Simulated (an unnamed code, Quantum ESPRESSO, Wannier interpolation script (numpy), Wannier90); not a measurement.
# Spin Hall response of 1T NbTe2 monolayer, part 3 of 3

Aim: the intrinsic spin Hall conductivity of 1T NbTe2 monolayer and its change with filling.

Quantum ESPRESSO and Wannier90; PBE, plane waves, spinors with spin–orbit coupling; Wannier interpolation.

So far. Step 4 (The state with spin–orbit coupling): The run, held to time reversal, converged; its Fermi energy lies at 2.45 eV on this program's zero.

## Step 10: Berry-phase sums

Level of this step: Wannier interpolation of PBE plane-wave DFT on spinors with spin-orbit coupling, PseudoDojo norm-conserving fully relativistic potentials; rigid bands, intrinsic parts (Wannier interpolation script (numpy)).

The spin Berry curvature peaks sharply where spin–orbit coupling splits states near the Fermi energy, so the sum is repeated on finer meshes, and a temperature smooths the occupation step.

A script takes Wannier90's subspace and gauge as they are, with no iterations of its own, and reads the exact spin matrices. Pairs of states closer than 0.02 eV are damped in the spin and orbital sums (the key broadening serves the optics alone). Meshes are rounded to multiples of the Wannier mesh, and the results are averaged over the point group, which imposes its zeros and equalities. The cell holds 16.5 Å along the normal, vacuum included. Logs give S/cm of that cell; tables and results give the sheet's conductance, and components with a current or field along the normal have no meaning.

Contents of berry.in:

```
seed = w
model = wannier90
reduce_mesh = true
fermi_energy = 2.44873
temperature = 100
threads = 4
electrons = 17
meshes = 52 52 1  112 112 1  164 164 1
outer_window = -10.23 20.59
frozen_window = -10.23 5.45
broadening = 0.1
```

On the command line:

```bash
python berry.py berry.in
```

What it wrote:

```text
Wannier interpolation of Berry-phase quantities

 bands 94, functions 28, k-points 16 (4 4 1), neighbours 8
 states in the outer window: 78 to 92; frozen: 22 to 24
 subspace: Omega_I = 42.7163 A^2 [...]; least singular value of the projections 2.62e-01; [...]; share on the trial orbitals 0.9370
 total spread 56.4428 A^2
   n      centre (A)                     spread (A^2)
   1    0.0000    0.0000    8.2450     2.8730
   2    0.0000    0.0000    8.2450     2.8730
   3    0.0000    0.0000    8.2450     1.7768
   4    0.0000    0.0000    8.2450     1.7768
   5    0.0000    0.0000    8.2450     1.7206
   6    0.0000    0.0000    8.2450     1.7206
[...]
sums are averaged over 24 operations of the point group (12 with time reversal)
 Fermi level of the model for 17 electrons at 100 K: 2.3676 eV (-81 meV from the typed one)
 model ready after 1 s

 anomalous Hall conductivity at the Fermi level (S/cm)
   mesh            T = 0: yz          zx          xy    |  T: yz          zx          xy       seconds   points summed
   52   52    1          0.0         0.0         0.0  |         0.0         0.0         0.0       0.9      2704
  112  112    1          0.0         0.0         0.0  |         0.0         0.0         0.0       0.5      1280
  164  164    1          0.0         0.0         0.0  |         0.0         0.0         0.0       0.9      2576
 mesh 52 52 1: spin Hall z:xy x:yz y:zx     -62.6      -7.5      -4.5; orbital      56.1     145.8     884.6; Nernst   0.000   0.000   0.000
 mesh 112 112 1: spin Hall z:xy x:yz y:zx     -62.3      -7.5      -4.3; orbital      55.3     145.7     885.9; Nernst   0.000   0.000   0.000
 mesh 164 164 1: spin Hall z:xy x:yz y:zx     -63.4      -7.5      -4.6; orbital      55.8     145.7     884.9; Nernst   0.000   0.000   0.000
 largest part removed by the averaging on the shifted mesh 52 52 1 (noise of model and mesh): ahc 0, shc 1, ohc 2

 at the Fermi level, T = 100 K: states below 17.000, density of states 2.842 /eV a cell
[...]
plasma energies xx yy zz (eV):    2.563    2.563    0.000
[...]
spin Hall conductivity ((hbar/e) S/cm); rows current, columns field
   x       -67.0        0.0        0.0
             0.0       67.0       -7.5
             0.0        4.6        0.0
   y         0.0       67.0        7.5
            67.0        0.0        0.0
            -4.6        0.0        0.0
   z         0.0      -63.4        0.0
            63.4        0.0        0.0
             0.0        0.0        0.0
 orbital (atom-centred) Hall conductivity ((hbar/e) S/cm); rows current, columns field
   x       148.7        0.0        0.0
             0.0     -148.7      145.7
             0.0     -884.9        0.0
   y         0.0     -148.7     -145.7
          -148.7        0.0        0.0
           884.9        0.0        0.0
   z         0.0       55.8        0.0
           -55.8        0.0        0.0
             0.0        0.0        0.0
[...]
done after 3 s
```

Wall time 3.4 s (4 threads of Arm Neoverse V2, shared host); peak memory 0.14 GiB.

Counting electrons on the dense mesh moves the Fermi energy by -81 meV from the typed one; the mesh and smearing of the self-consistent run and the miss of the model all enter. All sums of the script use the moved value.

The model follows the run's bands within 1.5 eV of the Fermi energy to 23 meV r.m.s. and 75 meV at worst, inside the 50 and 400 meV that were set as limits.

On the meshes from coarse to fine the spin Hall component z:xy at 100 K reads -0.266, -0.265 and -0.270 (hbar/e) e²/h. The last step changes it by about 2 %, so at the Fermi energy the sum has settled for this model.

T = 100 K, mesh [164, 164, 1]. Table of spin Hall conductivity, z:xy by shift of the Fermi energy, zero at the neutral filling:

```
shift of the Fermi energy (eV)  spin Hall conductivity, z:xy ((hbar/e) e²/h)
                         -1.50                                         -1.05
                         -1.40                                        -0.958
                         -1.30                                         -0.76
                         -1.20                                        -0.593
                         -1.10                                        -0.471
                         -1.00                                        -0.375
                         -0.90                                         -0.31
                         -0.80                                        -0.312
                         -0.65                                         -1.01
                         -0.55                                         -1.68
                         -0.45                                        -0.742
                         -0.35                                        -0.673
                         -0.25                                         -0.76
                         -0.15                                         -0.32
                         -0.05                                        -0.201
                          0.00                                         -0.27
                          0.05                                        -0.243
                          0.15                                        -0.183
                          0.25                                        -0.185
                          0.35                                        -0.235
                          0.45                                        -0.315
                          0.55                                        -0.464
                          0.65                                        -0.789
                          0.80                                         -1.49
                          0.90                                        -0.677
                          1.00                                        -0.099
                          1.10                                         0.007
                          1.20                                         -1.32
                          1.30                                         -1.32
                          1.40                                        -0.179
                          1.50                                          1.30
```

## Step 11: By hand

The log gives -63.4 (ħ/e) × S/cm for a cell 16.49 Å high. A sheet's conductance is that value times the height: -63.4 S/cm × 16.49×10⁻⁸ cm = -1.045×10⁻⁵ S. One quantum is e²/h = 3.874×10⁻⁵ S, so the sheet carries -0.270 (ħ/e) × e²/h, whatever the vacuum.

## Step 12: Results

| Item | Value |
| --- | --- |
| spin Hall conductivity z:xy (spin:current,field) at 100 K | -0.27 (hbar/e) e²/h |
| orbital Hall conductivity z:xy at 100 K, atom-centred L of all projected shells | 0.238 (hbar/e) e²/h |
| Wannier functions | 28, miss along the path 23 meV r.m.s. near the Fermi energy |

What this shows: The spin Hall conductivity z:xy is -0.27 (hbar/e) e²/h. Only the intrinsic part is computed; wherever there are carriers, scattering adds side-jump and skew parts of either sign.

[Logs and program files are shortened in this print: banners, set-up blocks, solver, clock and traceback lines can be left out without a mark of their own.]

[Logs are printed without paths, hosts, clocks, repeated set-up lines and the standing remarks that a program may print on its own settings, such as how far it seeks lower states.]

[Hosts, paths, dates, database ids (printed as entryN), source tags and the programs' standing remarks are cut or masked in the printed files.]

[Where a cell is said to come from a database of computed structures, the database is the Materials Project.]

[Lattice constants of own cells that a recipe calls measured were typed without a cited source.]

[This study's Quantum ESPRESSO runs used version 7.5.]
